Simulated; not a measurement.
# Simulated STM of Rh(110)-(2x1)-Te, shortbridge site, part 3 of 4

Wanted: filled- and empty-state images of Rh(110)-(2x1)-Te, shortbridge site.

Plane-wave DFT, PBEsol, built-in PAW (the session's first sound run).

So far, work function, upper face (eV): step 2 (relaxation) 4.67; step 3 (band densities for the images) 4.66.

## (4) Another functional: hamiltonian.xc = "r2scan"

This step: plane-wave DFT, r2SCAN, built-in PAW; Tersoff-Hamann images, but for the change named below.

The geometry is kept and the functional is r2SCAN; other changes against the main runs: but for the change named below files and cutoff 420 → 500.

File input.yaml:

```yaml
crystal:
  lattice:
    - [3.8, 0.0, 0.0]
    - [0.0, 5.374011537, 0.0]
    - [0.0, 0.0, 24.8936543688]
  atoms:
    - { symbol: Rh, position: [0.0, 0.0, 0.3414524792] }
    - { symbol: Rh, position: [0.0, 0.5, 0.3414524792] }
    - { symbol: Rh, position: [0.5, 0.25, 0.3954221722] }
    - { symbol: Rh, position: [0.5, 0.75, 0.3954221722] }
    - { symbol: Rh, position: [0.0, 0.0011617808, 0.4469916779] }
    - { symbol: Rh, position: [0.0, 0.4988382192, 0.4469916779] }
    - { symbol: Rh, position: [0.5, 0.25, 0.5024130766] }
    - { symbol: Rh, position: [0.5, 0.75, 0.5037974931] }
    - { symbol: Rh, position: [0.0, -0.0083952157, 0.5524673251] }
    - { symbol: Rh, position: [0.0, 0.5083952157, 0.5524673251] }
    - { symbol: Te, position: [0.0, 0.25, 0.6358844003] }
kpoints:
  mp_grid: { grid: [16, 12, 1] }
hamiltonian:
  xc: r2scan
scf:
  occupations: { method: fermi_dirac, width: 0.05 }
  convergence: { dr2_threshold: 1.0e-09 }
  n_extra_bands: 23
efield:
  axis: 3
  dipole_correction: true
  ramp_position: 0.97
  ramp_width: 0.06
output:
  band_densities: [{ e_range: [-0.5, 0] }, { e_range: [0, 0.5] }]
  write_potential: true
  write_density: true
  volumetric_format: npy
```

Launch:

```bash
> dft run input.yaml --threads 4 --pin off --max-ram 6144MiB --backend cpu --events-out ev --progress --plain --runs-dir out
```

Numbers of over 12 decimals in the logs are rounded to 6 here.

The program printed:

```text
[...]
Crystal: 11 atoms, lattice volume = 508.359 Å³
Basis set: ecut = 500 eV, 12801 PW (Γ), exchange–correlation on 120×160×768 points (64 copies of the dense FFT grid, shifted against one another)
Bands: 116, of which v1, the nominal top of the filled ones, is band 93 counted from 1 (92 counted from 0)
Symmetry: 4 space group operations
[...]
k-points: 63 of 192
[...]
SCF iter   1: F=—  HF=-71142.385798 eV  |F-HF|=—  |Δ(HF+E_count)|=         —  Δρ=1.08e-2  dr2=4.71e0  dr2_τ=1.14e-1  ethr=1.77e-3  p=0.044 e·Å  D=1.57e-2 V/Å  ΔV_dip=-0.39 eV  dr2_dipole=1.80e0  V_vac-E_F(+/−)=4.32/4.71 eV  ⟨swp⟩=8.1  Hψ=31265  notcnv=0  defer=214
[...]
SCF iter  16: F=-71142.437225 eV  HF=-71142.437225 eV  |F-HF|=4.95e-10  |Δ(HF+E_count)|=  5.97e-10  Δρ=8.38e-8  dr2=6.66e-11  dr2_τ=2.84e-12  ethr=1.00e-12  p=-0.018 e·Å  D=-6.49e-3 V/Å  ΔV_dip=0.16 eV  dr2_dipole=5.75e-13  V_vac-E_F(+/−)=4.75/4.59 eV  ⟨swp⟩=4.7  Hψ=17597  notcnv=0
SCF 1 converged in 16 iterations: F = -71142.437225 eV  dr2 = 6.66e-11
[...]
SCF converged after 16 iterations
an eigenvalue changed by more than its tolerance at an iteration that met the thresholds in force, so the SCF went on 2 times, its first undamped step at iteration 13: the last check found none over its tolerance
Free energy (F): -71142.437225 eV
[...]
Internal energy: -71142.310784 eV  (E = F + TS)
E sigma→0 (E₀):  -71142.374005 eV
Entropy (-TS):   -0.126441 eV (-11.495 meV/atom)
Fermi energy:    3.408806 eV
Dipole field:    D = -0.006487 V/Å  (p = -0.018225 e·Å, saw-weighted, corrected)
Work function:   Φ+ = 4.7509 eV   Φ− = 4.5894 eV
[...]
--- Band table (eV; the first three rows and the last of 63) ---
  k-point 0: bands = [... 89 lower, 3.1919, 3.3385, 3.4598, 3.5845, 3.7211, 3.8293, 3.9978, 4.0641, ... 19 higher]
  k-point 1: bands = [... 89 lower, 3.1800, 3.3485, 3.4545, 3.6041, 3.6888, 3.9143, 3.9625, 4.0453, ... 19 higher]
  k-point 2: bands = [... 89 lower, 3.1693, 3.3624, 3.4612, 3.5729, 3.6705, 3.8170, 3.8936, 4.0870, ... 19 higher]
  k-point 62: bands = [... 89 lower, 2.4487, 2.6417, 2.7033, 2.9751, 3.0758, 3.1873, 3.2392, 3.5269, ... 19 higher]
--- Band densities, each state counted as filled ---
  window                                       electrons  max residual (eV)  cut levels
  e_range: [-0.5, 0]                            8.989583             2.9e-6           0
  e_range: [0, 0.5]                             8.447917             4.8e-5           0
```

Wall time 7.3 min (4 threads of Arm Neoverse V1, shared host); peak memory 5.6 GiB.

This step gave:

| Property | Result |
| --- | --- |
| energy at zero smearing | -71142.3740 eV |
| work function, upper face | 4.751 eV |
| work function, lower face | 4.589 eV |
| dipole along the normal | -0.01822 e·Å |
| decay constant at -0.5 V | 1.316 Å⁻¹ |
| decay constant at +0.5 V | 1.196 Å⁻¹ |
| step between the vacuum levels | 0.1615 eV |

Tip height over the top atom over a1 and a2. Constant current at the density 3.603e-05 e/Å^3, sample bias -0.5 V.

Values in Å, 12 rows by 16 columns, each cell a mean:
```
2.93 2.91 2.89 2.84 2.79 2.72 2.66 2.62 2.60 2.63 2.69 2.75 2.81 2.86 2.90 2.92
2.71 2.69 2.66 2.61 2.55 2.48 2.41 2.36 2.35 2.38 2.44 2.52 2.58 2.64 2.68 2.70
2.54 2.52 2.49 2.44 2.37 2.30 2.23 2.17 2.16 2.19 2.26 2.33 2.41 2.47 2.51 2.53
2.63 2.61 2.58 2.53 2.47 2.39 2.32 2.27 2.26 2.29 2.35 2.43 2.50 2.55 2.60 2.62
2.84 2.83 2.80 2.76 2.70 2.63 2.57 2.52 2.51 2.54 2.60 2.67 2.73 2.78 2.82 2.84
3.04 3.03 3.01 2.96 2.91 2.85 2.79 2.75 2.74 2.77 2.82 2.88 2.94 2.98 3.02 3.04
3.20 3.19 3.17 3.13 3.08 3.02 2.97 2.93 2.92 2.94 2.99 3.05 3.10 3.15 3.18 3.20
3.28 3.27 3.25 3.21 3.17 3.11 3.06 3.02 3.01 3.04 3.08 3.14 3.19 3.23 3.26 3.28
3.32 3.31 3.29 3.25 3.20 3.15 3.10 3.06 3.05 3.08 3.12 3.18 3.23 3.27 3.30 3.32
3.30 3.29 3.27 3.23 3.19 3.13 3.08 3.04 3.03 3.06 3.10 3.16 3.21 3.25 3.28 3.30
3.24 3.23 3.20 3.16 3.12 3.06 3.01 2.97 2.96 2.98 3.03 3.09 3.14 3.18 3.22 3.23
3.12 3.11 3.09 3.05 3.00 2.94 2.88 2.84 2.83 2.86 2.91 2.96 3.02 3.07 3.10 3.12
```
Columns: a1 from 0 to 0.967; rows upwards: a2 from 0 to 0.95.

Tip height over the top atom over a1 and a2. Constant current at the density 7.519e-05 e/Å^3, sample bias +0.5 V.

Ten even steps from '_' (1.96 Å) to '@' (3.35 Å):
```
****************++++++++++++++++++++++++++++++**************
++++++++++==============--------------==============++++++++
------------------::::::::::::::::::::::::::----------------
::::::::::::............______________............::::::::::
................______________________________..............
::::::::::::............______________............::::::::::
------------------::::::::::::::::::::::::::----------------
++++++++++==============--------------==============++++++++
****************++++++++++++++++++++++++++++++**************
##################**************************################
%%%%%%%%%%%%%%%%##############################%%%%%%%%%%%%%%
@@@@@@@@@@%%%%%%%%%%%%%%%%##########%%%%%%%%%%%%%%%%@@@@@@@@
@@@@@@@@@@@@@@@@@@%%%%%%%%%%%%%%%%%%%%%%%%%%@@@@@@@@@@@@@@@@
@@@@@@@@@@@@@@@@@@@@@@%%%%%%%%%%%%%%%%%%@@@@@@@@@@@@@@@@@@@@
@@@@@@@@@@@@@@@@@@@@@@%%%%%%%%%%%%%%%%%%@@@@@@@@@@@@@@@@@@@@
@@@@@@@@@@@@@@@@@@@@@@%%%%%%%%%%%%%%%%%%@@@@@@@@@@@@@@@@@@@@
@@@@@@@@@@@@@@@@@@%%%%%%%%%%%%%%%%%%%%%%%%%%@@@@@@@@@@@@@@@@
@@@@@@@@@@%%%%%%%%%%%%%%%%##########%%%%%%%%%%%%%%%%@@@@@@@@
%%%%%%%%%%%%%%%%##############################%%%%%%%%%%%%%%
##################**************************################
```
Columns: a1 from 0 to 0.967; rows upwards: a2 from 0 to 0.95.

The work function comes to 4.75 eV, +0.09 eV from the first level.

## (5) Another functional: hamiltonian.xc = "rpbe"

This step: plane-wave DFT, RPBE, built-in PAW; Tersoff-Hamann images, but for the change named below.

The geometry is kept and the functional is RPBE; other changes against the main runs: but for the change named below files.

input.yaml, as its differences from that of step 4:

```diff
@@ -20,3 +20,3 @@
 hamiltonian:
-  xc: r2scan
+  xc: rpbe
 scf:
```

The program printed:

```text
[...]
Crystal: 11 atoms, lattice volume = 508.359 Å³
Basis set: ecut = 420 eV, 9859 PW (Γ)
Bands: 116, of which v1, the nominal top of the filled ones, is band 93 counted from 1 (92 counted from 0)
Symmetry: 4 space group operations
[...]
k-points: 63 of 192
[...]
SCF iter   1: F=—  HF=-71088.425199 eV  |F-HF|=—  |Δ(HF+E_count)|=         —  Δρ=1.05e-2  dr2=5.66e0  ethr=1.77e-3  p=0.044 e·Å  D=1.57e-2 V/Å  ΔV_dip=-0.39 eV  dr2_dipole=2.13e0  V_vac-E_F(+/−)=4.06/4.45 eV  ⟨swp⟩=8.1  Hψ=31502  notcnv=0  defer=268
[...]
SCF iter  12: F=-71088.336679 eV  HF=-71088.336679 eV  |F-HF|=1.54e-9  |Δ(HF+E_count)|=   7.84e-9  Δρ=2.03e-7  dr2=3.02e-10  ethr=1.00e-12  p=-0.008 e·Å  D=-2.81e-3 V/Å  ΔV_dip=0.07 eV  dr2_dipole=2.34e-13  V_vac-E_F(+/−)=4.52/4.45 eV  ⟨swp⟩=14.3  Hψ=29925  notcnv=0
SCF 1 converged in 12 iterations: F = -71088.336679 eV  dr2 = 3.02e-10
[...]
SCF converged after 12 iterations
Free energy (F): -71088.336679 eV
[...]
Internal energy: -71088.201912 eV  (E = F + TS)
E sigma→0 (E₀):  -71088.269295 eV
Entropy (-TS):   -0.134768 eV (-12.252 meV/atom)
Fermi energy:    3.630381 eV
Dipole field:    D = -0.002813 V/Å  (p = -0.007902 e·Å, saw-weighted, corrected)
Work function:   Φ+ = 4.5182 eV   Φ− = 4.4482 eV
[...]
--- Band table (eV; the first three rows and the last of 63) ---
  k-point 0: bands = [... 89 lower, 3.4312, 3.5800, 3.6476, 3.7987, 3.9569, 4.0215, 4.2134, 4.2516, ... 19 higher]
  k-point 1: bands = [... 89 lower, 3.4166, 3.5948, 3.6466, 3.8117, 3.9236, 4.1025, 4.1793, 4.2332, ... 19 higher]
  k-point 2: bands = [... 89 lower, 3.3963, 3.6144, 3.6611, 3.7916, 3.8781, 4.0380, 4.0842, 4.2665, ... 19 higher]
  k-point 62: bands = [... 89 lower, 2.7177, 2.8957, 2.9456, 3.2106, 3.3000, 3.4311, 3.4827, 3.7238, ... 19 higher]
--- Band densities, each state counted as filled ---
  window                                       electrons  max residual (eV)  cut levels
  e_range: [-0.5, 0]                            9.510417             3.5e-6           0
  e_range: [0, 0.5]                             8.645833             8.7e-5           0
```

It took 3 min on 4 threads; peak memory 3.9 GiB.

Numbers from this step:

```
energy at zero smearing        : -71088.2693 eV
work function, upper face      : 4.518 eV
work function, lower face      : 4.448 eV
dipole along the normal        : -0.007902 e·Å
decay constant at -0.5 V       : 1.248 Å⁻¹
decay constant at +0.5 V       : 1.135 Å⁻¹
step between the vacuum levels : 0.07002 eV
```

Tip height over the top atom over a1 and a2. Constant current at the density 5.227e-05 e/Å^3, sample bias -0.5 V.

Values in Å, 12 rows by 16 columns, each cell a mean:
```
2.92 2.90 2.88 2.83 2.78 2.72 2.65 2.61 2.59 2.62 2.68 2.74 2.80 2.85 2.89 2.91
2.71 2.69 2.66 2.61 2.55 2.48 2.41 2.36 2.34 2.37 2.44 2.51 2.58 2.64 2.68 2.70
2.53 2.51 2.48 2.43 2.36 2.28 2.19 2.13 2.12 2.15 2.23 2.31 2.39 2.45 2.49 2.52
2.61 2.60 2.57 2.51 2.45 2.37 2.30 2.24 2.23 2.26 2.33 2.40 2.48 2.54 2.58 2.60
2.87 2.85 2.83 2.78 2.72 2.66 2.59 2.55 2.53 2.56 2.62 2.69 2.75 2.80 2.84 2.86
3.05 3.04 3.01 2.97 2.92 2.86 2.80 2.76 2.75 2.77 2.83 2.88 2.94 2.99 3.02 3.04
3.21 3.20 3.18 3.14 3.09 3.04 2.98 2.94 2.93 2.96 3.00 3.06 3.11 3.16 3.19 3.21
3.29 3.28 3.26 3.22 3.17 3.12 3.07 3.03 3.02 3.04 3.09 3.14 3.19 3.24 3.27 3.29
3.33 3.32 3.30 3.26 3.21 3.16 3.11 3.07 3.06 3.08 3.13 3.18 3.23 3.28 3.31 3.32
3.31 3.30 3.28 3.24 3.20 3.15 3.09 3.06 3.05 3.07 3.11 3.17 3.22 3.26 3.29 3.31
3.24 3.23 3.20 3.16 3.12 3.06 3.01 2.97 2.96 2.98 3.03 3.08 3.14 3.18 3.21 3.23
3.12 3.11 3.09 3.05 3.00 2.94 2.88 2.84 2.83 2.86 2.91 2.96 3.02 3.07 3.10 3.12
```
Columns: a1 from 0 to 0.963; rows upwards: a2 from 0 to 0.944.

Tip height over the top atom over a1 and a2. Constant current at the density 1.048e-04 e/Å^3, sample bias +0.5 V.

Values in Å, 12 rows by 16 columns, each cell a mean:
```
2.79 2.78 2.76 2.72 2.68 2.64 2.60 2.57 2.56 2.58 2.61 2.66 2.70 2.74 2.77 2.78
2.48 2.47 2.45 2.41 2.36 2.31 2.26 2.22 2.21 2.23 2.28 2.33 2.38 2.43 2.46 2.48
2.20 2.19 2.16 2.12 2.06 1.99 1.92 1.87 1.86 1.89 1.95 2.02 2.08 2.14 2.17 2.20
2.34 2.32 2.30 2.26 2.20 2.15 2.09 2.04 2.03 2.06 2.11 2.17 2.23 2.28 2.31 2.33
2.71 2.71 2.68 2.65 2.61 2.56 2.52 2.49 2.48 2.50 2.54 2.58 2.63 2.67 2.69 2.71
2.97 2.96 2.94 2.91 2.88 2.84 2.80 2.77 2.76 2.78 2.81 2.85 2.89 2.93 2.95 2.97
3.19 3.19 3.17 3.14 3.11 3.07 3.03 3.01 3.00 3.02 3.05 3.08 3.12 3.15 3.18 3.19
3.30 3.29 3.28 3.25 3.22 3.18 3.15 3.12 3.12 3.13 3.16 3.19 3.23 3.26 3.28 3.30
3.35 3.35 3.33 3.30 3.27 3.23 3.20 3.18 3.17 3.19 3.21 3.25 3.28 3.31 3.34 3.35
3.33 3.32 3.31 3.28 3.25 3.21 3.18 3.16 3.15 3.16 3.19 3.23 3.26 3.29 3.32 3.33
3.23 3.22 3.20 3.17 3.14 3.10 3.07 3.04 3.04 3.05 3.08 3.12 3.15 3.19 3.21 3.22
3.07 3.07 3.05 3.02 2.98 2.94 2.91 2.88 2.87 2.89 2.92 2.96 3.00 3.03 3.06 3.07
```
Columns: a1 from 0 to 0.963; rows upwards: a2 from 0 to 0.944.

The work function comes to 4.52 eV, -0.14 eV from the first level.

[end of part 3 of 4]

[Logs are printed without paths, hosts, clocks, repeated set-up lines and the standing remarks that a program may print on its own settings, such as how far it seeks lower states.]

[Hosts, paths, dates, database ids (printed as entryN), source tags and the programs' standing remarks are cut or masked in the printed files.]
